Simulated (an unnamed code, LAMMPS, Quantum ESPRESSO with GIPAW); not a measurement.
# 31P and 27Al NMR of a model of aluminophosphate glass

Which local units give which NMR lines? A small periodic model is made and every site computed. The system is an aluminophosphate glass of 44 atoms, P8Al4Ca3O29.

## 1. Making the glass

A disordered network takes many picoseconds of dynamics to form, which is cheap only with a classical potential.

4 P2O5, 2 Al2O3 and 3 CaO are placed at random in a cube, melted at 2600 K and cooled at 100 K/ps under a pair potential with partial charges, then annealed from 600 K and put through a short minimisation. The parameters are a working set for making starting structures, not a validated force field for this composition.

Contents of glass.data:

```
glass

44 atoms
4 atom types

0 8.4061 xlo xhi
0 8.4061 ylo yhi
0 8.4061 zlo zhi

Masses

1 30.974 # P
2 26.982 # Al
3 40.078 # Ca
4 15.999 # O

Atoms # charge

1 1 3.0000 1.0166 0.1060 4.5420
2 1 3.0000 6.4408 3.1074 7.1154
3 1 3.0000 6.8734 5.0143 7.9557
4 1 3.0000 2.2643 0.0071 2.8919
5 1 3.0000 4.5393 0.2880 7.1827
6 1 3.0000 4.3684 4.5521 5.2165
7 1 3.0000 3.4837 1.8450 4.0206
8 1 3.0000 2.0175 1.8023 7.9105
9 2 1.8000 7.4637 6.6961 7.6083
10 2 1.8000 2.4923 5.4416 2.4475
11 2 1.8000 5.3445 7.6347 1.1303
12 2 1.8000 0.6164 3.3582 4.8849
13 3 1.2000 8.1515 6.5431 2.2577
14 3 1.2000 2.0409 7.6472 7.6341
15 3 1.2000 4.5120 4.5630 1.3267
16 4 -1.2000 7.4437 1.1310 3.5949
17 4 -1.2000 1.9190 5.2862 7.2702
18 4 -1.2000 4.2021 7.7852 5.4237
19 4 -1.2000 0.6617 0.8063 0.1933
20 4 -1.2000 5.8486 2.1671 5.1234
21 4 -1.2000 8.2075 7.4926 0.6428
22 4 -1.2000 1.8489 4.6985 4.2339
23 4 -1.2000 5.1636 2.6970 3.3087
24 4 -1.2000 5.7180 1.3657 0.8173
[... 17 lines left out ...]
42 4 -1.2000 8.3647 0.4024 6.8036
43 4 -1.2000 4.2609 1.0244 2.5003
44 4 -1.2000 3.5511 6.1808 6.0541
```

Contents of in.glass:

```
units metal
atom_style charge
boundary p p p
read_data glass.data
pair_style hybrid/overlay coul/dsf 0.25 8.0 pedone 5.5
pair_coeff * * coul/dsf
pair_coeff 1 1 pedone 0 1 1 20 # P-P
pair_coeff 1 2 pedone 0 1 1 20 # P-Al
pair_coeff 1 3 pedone 0 1 1 20 # P-Ca
pair_coeff 1 4 pedone 0.831326 2.585833 1.80079 1 # P-O
pair_coeff 2 2 pedone 0 1 1 20 # Al-Al
pair_coeff 2 3 pedone 0 1 1 20 # Al-Ca
pair_coeff 2 4 pedone 0.361581 1.900442 2.164818 0.9 # Al-O
pair_coeff 3 3 pedone 0 1 1 20 # Ca-Ca
pair_coeff 3 4 pedone 0.030211 2.241334 2.923245 5 # Ca-O
pair_coeff 4 4 pedone 0.042395 1.379316 3.618701 22 # O-O
neigh_modify every 1 delay 0 check yes one 4000
minimize 1e-6 1e-6 300 3000
reset_timestep 0
timestep 0.001
velocity all create 2600 6108 mom yes rot yes
thermo_style custom step temp pe press vol density
thermo 5000
fix 1 all nvt temp 2600 2600 0.1
run 20000
unfix 1
timestep 0.002
thermo 958
dump 1 all custom 2300 quench.dump id type xs ys zs
dump_modify 1 sort id
fix 2 all nvt temp 2600 300 0.1
run 11500
unfix 2
undump 1
thermo 2500
fix 3 all npt temp 600 300 0.1 iso 1.0 1.0 1.0
run 15000
unfix 3
fix 4 all box/relax iso 0.0
minimize 1e-10 1e-8 2000 20000
write_dump all custom final.dump id type xs ys zs modify sort id
```

Launch:

```
$ lmp -in in.glass -log none -nocite
```

Numbers of over 12 decimals in the logs are rounded to 6 here.

Log:

```text
LAMMPS
  orthogonal box = (0 0 0) to (8.4061 8.4061 8.4061)
  44 atoms
   Step          Temp          E_pair         E_mol          TotEng         Press
         0   0             -329.07586      0             -329.07586      317248.98
       127   0             -815.11687      0             -815.11687      20835.343
Loop on 1 procs for 127 steps with 44 atoms
Minimization stats:
  Stopping criterion = linesearch alpha is zero
  Energy initial, next-to-last, final =
     -329.075862066573  -815.116871170778  -815.116871170778
   Step          Temp          PotEng         Press          Volume        Density
         0   2600          -815.11687      46821.49       593.99619      2.6275961
      5000   2473.0168     -805.53994      9769.4521      593.99619      2.6275961
     10000   2676.975      -808.21735      7558.0181      593.99619      2.6275961
     15000   3140.939      -804.48066      24408.046      593.99619      2.6275961
     20000   2729.9375     -806.95648      64512.463      593.99619      2.6275961
Loop on 1 procs for 20000 steps with 44 atoms
   Step          Temp          PotEng         Press          Volume        Density
     20000   2729.9375     -806.95648      64512.463      593.99619      2.6275961
     20118   2660.8823     -809.57351      45004.82       593.99619      2.6275961
     21076   2434.9737     -808.29436      42750.748      593.99619      2.6275961
     22034   2202.3639     -810.71909     -7535.1733      593.99619      2.6275961
     22992   2275.8136     -811.86239     -4760.7556      593.99619      2.6275961
     23950   1735.5691     -812.48489      21124.781      593.99619      2.6275961
     24908   1829.6505     -814.52016      48214.975      593.99619      2.6275961
     25866   1423.9012     -813.03412      32895.811      593.99619      2.6275961
     26824   907.19592     -814.99857      32195.403      593.99619      2.6275961
     27782   1051.8519     -816.42854      64394.681      593.99619      2.6275961
     28740   920.72308     -818.89496      30371.393      593.99619      2.6275961
     29698   616.49243     -819.45388     -19045.937      593.99619      2.6275961
     30656   425.91989     -820.37277      33.079077      593.99619      2.6275961
     31500   281.13725     -821.24695     -6945.4335      593.99619      2.6275961
Loop on 1 procs for 11500 steps with 44 atoms
   Step          Temp          PotEng         Press          Volume        Density
     31500   281.13725     -821.24695     -6945.4335      593.99619      2.6275961
     32500   679.43015     -818.80071      9475.9806      604.36012      2.5825365
     35000   520.88897     -820.18002      15525.097      592.46145      2.6344027
     37500   418.42165     -820.11753     -3586.1367      606.19563      2.5747168
     40000   471.50305     -820.94545      8870.693       587.6316       2.6560554
     42500   363.6371      -820.36181     -29887.729      600.00746      2.6012711
     45000   341.45594     -821.03639     -13305.597      601.8245       2.5934172
     46500   404.30039     -821.40695      4993.0354      597.26255      2.613226
Loop on 1 procs for 15000 steps with 44 atoms
WARNING: Energy due to 1 extra global DOFs will be included in minimizer energies
   Step          Temp          PotEng         Press          Volume        Density
     46500   404.30039     -821.40695      4993.0354      597.26255      2.613226
     46648   404.30039     -822.82483      4417.879       592.70168      2.633335
Loop on 1 procs for 148 steps with 44 atoms
Minimization stats:
  Stopping criterion = energy tolerance
  Energy initial, next-to-last, final =
     -821.406950435366  -822.824833093087  -822.824833174791
```

Hardware: 1 thread of Intel Xeon at 2.30GHz, shared host.

## 2. DFT relaxation

Shieldings move by ppm for hundredths of an ångström, so the atoms must first be relaxed by DFT. Cell and atoms are free.

This step: DFT, PBE, plane waves, PAW, scalar-relativistic, relaxation; PAW set soft_1 (unnamed code).

Contents of input.yaml:

```yaml
crystal:
  lattice:
    - [8.3999890289, 0.0, 0.0]
    - [0.0, 8.3999890289, 0.0]
    - [0.0, 0.0, 8.3999890289]
  atoms:
    - { symbol: P, position: [0.168724, 0.899229, 0.499913] }
    - { symbol: P, position: [0.15635, 0.609573, 0.731103] }
    - { symbol: P, position: [0.241543, 0.343784, 0.350005] }
    - { symbol: P, position: [0.661648, 0.933928, 0.028124] }
    - { symbol: P, position: [0.702233, 0.147323, 0.734622] }
    - { symbol: P, position: [0.697762, 0.671946, 0.494648] }
    - { symbol: P, position: [0.70504, 0.418446, 0.22943] }
    - { symbol: P, position: [0.205802, 0.207339, 0.022662] }
    - { symbol: Al, position: [0.01102, 0.907096, 0.158461] }
    - { symbol: Al, position: [0.916466, 0.153332, 0.423973] }
    - { symbol: Al, position: [0.000709, 0.546182, 0.022662] }
    - { symbol: Al, position: [0.329182, 0.208007, 0.665743] }
    - { symbol: Ca, position: [0.525362, 0.064305, 0.375228] }
    - { symbol: Ca, position: [0.552991, 0.524052, 0.879149] }
    - { symbol: Ca, position: [0.352606, 0.719741, 0.149101] }
    - { symbol: O, position: [0.031744, 0.957429, 0.386516] }
    - { symbol: O, position: [0.11951, 0.050066, 0.051247] }
    - { symbol: O, position: [0.829864, 0.1209, 0.608153] }
    - { symbol: O, position: [0.270744, 0.247751, 0.191242] }
    - { symbol: O, position: [0.538391, 0.129031, 0.659295] }
    - { symbol: O, position: [0.364054, 0.276432, 0.463079] }
    - { symbol: O, position: [0.655693, 0.835707, 0.434139] }
    - { symbol: O, position: [0.669243, 0.544873, 0.35925] }
    - { symbol: O, position: [0.703728, 0.021803, 0.870412] }
    - { symbol: O, position: [0.71602, 0.308969, 0.806827] }
    - { symbol: O, position: [0.092969, 0.349206, 0.004905] }
    - { symbol: O, position: [0.202002, 0.042997, 0.607112] }
    - { symbol: O, position: [0.59604, 0.622231, 0.632499] }
    - { symbol: O, position: [0.522305, 0.012574, 0.108005] }
    - { symbol: O, position: [0.557943, 0.403645, 0.130129] }
    - { symbol: O, position: [0.065143, 0.723157, 0.113762] }
    - { symbol: O, position: [0.813773, 0.946296, 0.12601] }
    - { symbol: O, position: [0.074662, 0.281857, 0.391559] }
    - { symbol: O, position: [0.613924, 0.763534, 0.002976] }
    - { symbol: O, position: [0.281341, 0.641976, 0.860997] }
    - { symbol: O, position: [0.001084, 0.604423, 0.824717] }
    - { symbol: O, position: [0.309829, 0.208296, 0.876172] }
    - { symbol: O, position: [0.162887, 0.753274, 0.612079] }
    - { symbol: O, position: [0.259461, 0.516239, 0.317455] }
    - { symbol: O, position: [0.198797, 0.447448, 0.663364] }
    - { symbol: O, position: [0.839999, 0.486084, 0.132084] }
    - { symbol: O, position: [0.304498, 0.881064, 0.384064] }
    - { symbol: O, position: [0.757536, 0.261107, 0.309111] }
    - { symbol: O, position: [0.873516, 0.664813, 0.522107] }
  symmetry: { detect: false }
kpoints:
  mp_grid: { grid: [2, 2, 2] }
scf:
  occupations: { method: fermi_dirac, width: 0.05 }
hamiltonian:
  xc: pbe
  pseudopotentials: { kind: paw, paw: { folder: soft_1 } }
output:
  forces: true
  stress: true
relax:
  f_tol: 0.04
  max_steps: 100
  escape_saddle: false
  cell: { stress_tol: 0.4, fix: [] }
```

Launch:

```
$ dft run input.yaml --threads 8 --pin off --max-ram 16384MiB --backend cpu --events-out ev --progress --plain --runs-dir out
```

Log:

```text
Engine: dft, x86_64-unknown-linux-gnu
Pseudopotentials: kind: paw
Pseudopotential: P, paw, valence charge 5, recommended cutoff 420 eV (normal), soft_1/P.paw
Pseudopotential: Al, paw, valence charge 3, recommended cutoff 420 eV (normal), soft_1/Al.paw
Pseudopotential: Ca, paw, valence charge 10, recommended cutoff 420 eV (normal), soft_1/Ca.paw
Pseudopotential: O, paw, valence charge 6, recommended cutoff 420 eV (normal), soft_1/O.paw
Functional definition: PBE
  parameter kappa = 0.804
  parameter beta = 0.066725
  exchange = pbe_x(kappa = kappa, mu = beta*pi^2/3)
  correlation = pbe_c(beta = beta)
Crystal: 44 atoms, lattice volume = 592.702 Å³
Basis set: ecut = 420 eV, 11633 PW (Γ), exchange–correlation on 120×120×120 points (8 copies of the dense FFT grid, shifted against one another)
Bands: 172, of which v1, the nominal top of the filled ones, is band 128 counted from 1 (127 counted from 0)
Symmetry: 1 space group operations
k-points: 8
Non-local potential: P, projectors of the file, l = 0: 2, l = 1: 2, l = 2: 1
Non-local potential: Al, projectors of the file, l = 0: 2, l = 1: 2, l = 2: 1
Non-local potential: Ca, projectors of the file, l = 0: 3, l = 1: 2, l = 2: 2
Non-local potential: O, projectors of the file, l = 0: 2, l = 1: 2, l = 2: 1
PAW form: soft (Blöchl's): semilocal exchange-correlation on the pseudo side does not see the compensation charge
PAW one-centre angular grid: P, 110 points (default); XC on 64 Gauss nodes
PAW one-centre angular grid: Al, 110 points (default); XC on 64 Gauss nodes
PAW one-centre angular grid: Ca, 110 points (default); XC on 64 Gauss nodes
PAW one-centre angular grid: O, 110 points (default); XC on 64 Gauss nodes
Initial density: superposition of atomic densities (chi_scale 0.1, normalization cell, long waves kept (reshape's long-wave potential 0.64 eV rms))
Initial wavefunctions: pseudopotential atomic-orbital guess
Functional: x = pbe(κ = 0.804, μ = 0.219515), c = pbe(β = 0.066725)
SCF iter   1: F=—  HF=-30166.734966 eV  |F-HF|=—  |Δ(HF+E_count)|=         —  Δρ=1.12e-1  dr2=9.67e1  ethr=3.10e-3  ⟨swp⟩=10.0  Hψ=8698  notcnv=0  defer=210
preconditioner: auto → LDOS  [insulator: Δε(μ)=0.228 eV  Ē_g=14.326 eV  σ=0.050 eV  W_gap=0.81  n_scr=146 (ndim 8)  ℏωp=23.2 eV  f_vac=0.066  D(μ)=6.59/eV (n_scr^D=26)  ε∞_Penn≈3.6  β→1.0]
SCF iter   2: F=—  HF=-30180.910446 eV  |F-HF|=—  |Δ(HF+E_count)|=    1.42e1  Δρ=1.85e-1  dr2=1.97e2  ethr=3.10e-3  ⟨swp⟩=8.5  Hψ=5019  notcnv=0  defer=256
SCF iter   3: F=—  HF=-30137.192371 eV  |F-HF|=—  |Δ(HF+E_count)|=    4.37e1  Δρ=3.85e-2  dr2=6.14e0  ethr=3.10e-3  ⟨swp⟩=5.8  Hψ=3463  notcnv=0  defer=268
SCF iter   4: F=—  HF=-30135.835048 eV  |F-HF|=—  |Δ(HF+E_count)|=    1.36e0  Δρ=1.83e-2  dr2=1.67e0  ethr=2.40e-3  ⟨swp⟩=3.9  Hψ=2664  notcnv=0  defer=310
SCF iter   5: F=—  HF=-30135.473017 eV  |F-HF|=—  |Δ(HF+E_count)|=   3.62e-1  Δρ=5.65e-3  dr2=1.54e-1  ethr=6.52e-4  ⟨swp⟩=4.9  Hψ=2497  notcnv=0  defer=298
SCF iter   6: F=—  HF=-30135.463650 eV  |F-HF|=—  |Δ(HF+E_count)|=   9.37e-3  Δρ=2.67e-3  dr2=2.90e-2  ethr=6.01e-5  ⟨swp⟩=3.0  Hψ=2467  notcnv=0  defer=299
SCF iter   7: F=—  HF=-30135.460566 eV  |F-HF|=—  |Δ(HF+E_count)|=   3.08e-3  Δρ=7.38e-4  dr2=2.86e-3  ethr=1.13e-5  ⟨swp⟩=3.0  Hψ=1879  notcnv=0  defer=299
SCF iter   8: F=—  HF=-30135.460726 eV  |F-HF|=—  |Δ(HF+E_count)|=   1.60e-4  Δρ=2.81e-4  dr2=5.84e-4  ethr=1.12e-6  ⟨swp⟩=2.9  Hψ=2060  notcnv=0  defer=299
SCF iter   9: F=—  HF=-30135.460725 eV  |F-HF|=—  |Δ(HF+E_count)|=   1.32e-6  Δρ=1.16e-4  dr2=7.65e-5  ethr=2.28e-7  ⟨swp⟩=2.6  Hψ=1795  notcnv=0  defer=299
SCF iter  10: F=—  HF=-30135.460338 eV  |F-HF|=—  |Δ(HF+E_count)|=   3.87e-4  Δρ=5.89e-5  dr2=1.65e-5  ethr=2.99e-8  ⟨swp⟩=3.0  Hψ=2471  notcnv=0  defer=299
[...]
E sigma→0 (E₀):  -30141.796377 eV
Fermi energy:    5.068795 eV
--- Per-component energies (eV) ---
  E_band       = -1579.673112
  E_kinetic    = 6434.774291
  E_local      = -18837.709404  (includes V_loc(G=0)·N_el)
  E_nonlocal   = 2061.811269
  E_hartree    = 7047.903143
  E_xc         = -3220.804866
  E_vxc        = -3764.970566  (∫ρ·V_xc dr)
  E_paw        = -13672.592477  (= ΣΔE_a)
  E_vpaw       = -1569.408303  (= ΣTr[D̂ρ^β])
  E_aug_tail   = 0.022793  (compensation charges beyond the density's cutoff)
  E_ewald      = -9955.201126
  E_smearing   = -0.000000  (= −TS)
  E_closure    = 0.000000  (closes the sum)
  Σ components = -30141.796377   (vs F -30141.796377, Δ=0.00e0)
--- Forces (eV/Å), atoms counted from 1 ---
  atom   1  P     -0.00200114    -0.00390589    -0.00069478
  atom   2  P      0.00025203     0.00803704     0.00852954
  atom   3  P     -0.01035283     0.01030303    -0.00359627
  atom   4  P     -0.00025249     0.00818313    -0.00517541
  atom   5  P     -0.00359008     0.00034572    -0.00227721
  atom   6  P     -0.00025032     0.00742378    -0.00126719
  atom   7  P      0.01788907     0.00050857     0.00713123
  atom   8  P     -0.01460651     0.00418410    -0.00464594
  atom   9  Al     0.00238725     0.00475934     0.00535049
  atom  10  Al     0.00335412    -0.00170702     0.00279902
  atom  11  Al     0.00390474    -0.00352775    -0.00957006
  atom  12  Al     0.00465995     0.00109682    -0.00877058
  atom  13  Ca     0.00230181    -0.00446312     0.00288415
  atom  14  Ca    -0.00143408    -0.00012218    -0.00113680
[...]
atom  40  O      0.00061618    -0.00595190    -0.00639568
  atom  41  O     -0.00461015     0.00296364     0.00149942
  atom  42  O     -0.00296473    -0.00345501     0.00194164
  atom  43  O     -0.00018652     0.00170307    -0.00053274
  atom  44  O     -0.00021796    -0.00481046    -0.00125597
  max |Σ_I F_I| component: 5.13e-5 eV/Å
--- Stress (GPa, compression-positive) ---
        0.105842      -0.002979       0.163284
       -0.002976      -0.040853       0.006226
        0.163284       0.006226       0.120963
  P = ⅓ Tr σ = 0.0620 GPa (0.620 kbar)
--- Relaxed structure (52 steps of the walk, 46 accepted, 2 SCFs on fresh bases) ---
  F+E_penalty+E_count = -30141.79637727 eV   max|allowed force component| = 1.789e-2 eV/Å   (the final SCF, on the basis selected at the relaxed cell)
  cell:  # Å, volume = 628.4050 Å³
    - [8.894785, -0.033050, 0.664957]
    - [-0.033050, 7.982617, 0.471344]
    - [0.664957, 0.471344, 8.928289]
  atoms:
    - { symbol: P, position: [0.175615, 0.903719, 0.539761] }
    - { symbol: P, position: [0.188764, 0.577173, 0.734641] }
    - { symbol: P, position: [0.238745, 0.325738, 0.341956] }
    - { symbol: P, position: [0.650877, 0.914851, 0.00205553] }
    - { symbol: P, position: [0.645837, 0.182509, 0.738433] }
    - { symbol: P, position: [0.712786, 0.712365, 0.415109] }
    - { symbol: P, position: [0.740771, 0.393850, 0.260919] }
    - { symbol: P, position: [0.193754, 0.201083, 0.059220] }
    - { symbol: Al, position: [-0.044582, 0.885677, 0.142874] }
    - { symbol: Al, position: [0.921135, 0.153965, 0.465591] }
    - { symbol: Al, position: [0.025337, 0.554815, 0.037507] }
    - { symbol: Al, position: [0.302222, 0.197660, 0.689698] }
    - { symbol: Ca, position: [0.524255, 0.087302, 0.349439] }
    - { symbol: Ca, position: [0.580795, 0.597406, 0.799631] }
    - { symbol: Ca, position: [0.370809, 0.750789, 0.205374] }
    - { symbol: O, position: [0.017061, 0.964188, 0.509546] }
    - { symbol: O, position: [0.063988, 0.074925, 0.125944] }
    - { symbol: O, position: [0.796779, 0.182918, 0.630635] }
    - { symbol: O, position: [0.291030, 0.209960, 0.198362] }
    - { symbol: O, position: [0.509423, 0.175878, 0.647979] }
    - { symbol: O, position: [0.327016, 0.242926, 0.464119] }
    - { symbol: O, position: [0.563308, 0.754859, 0.359635] }
    - { symbol: O, position: [0.759119, 0.517495, 0.388375] }
    - { symbol: O, position: [0.638374, -0.00132669, 0.832334] }
    - { symbol: O, position: [0.635714, 0.323600, 0.836106] }
    - { symbol: O, position: [0.138307, 0.379008, 0.037783] }
    - { symbol: O, position: [0.221007, -0.00769567, 0.672267] }
    - { symbol: O, position: [0.710581, 0.716580, 0.583417] }
    - { symbol: O, position: [0.549631, 0.00741847, 0.115059] }
[...]
- { symbol: O, position: [0.201802, 0.396011, 0.688926] }
    - { symbol: O, position: [0.844546, 0.469651, 0.117315] }
    - { symbol: O, position: [0.291400, 0.920022, 0.396244] }
    - { symbol: O, position: [0.795464, 0.216163, 0.329141] }
    - { symbol: O, position: [0.839706, 0.832632, 0.321696] }
[key lines of the parts left out:]
SCF converged after 5 iterations
Free energy (F): -30141.796377 eV
```

Elapsed: 4.4 min, on 8 threads of Intel Xeon at 2.60GHz (Ice Lake), shared host; peak memory 3.7 GiB.

(Continued in part 2 of 4.)

[Banner, clock, file and message-heading lines were taken out of the pw.x and gipaw.x logs.]

[Logs are printed without paths, hosts, clocks, repeated set-up lines and the standing remarks that a program may print on its own settings, such as how far it seeks lower states.]

[Hosts, paths, dates, database ids (printed as entryN), source tags and the programs' standing remarks are cut or masked in the printed files.]

[Where a shifted k mesh is named, it is that of the shielding runs; field gradients and relaxations by the unnamed code can have run on the unshifted mesh.]

[This study's Quantum ESPRESSO runs used a patched development version (8.0dev).]
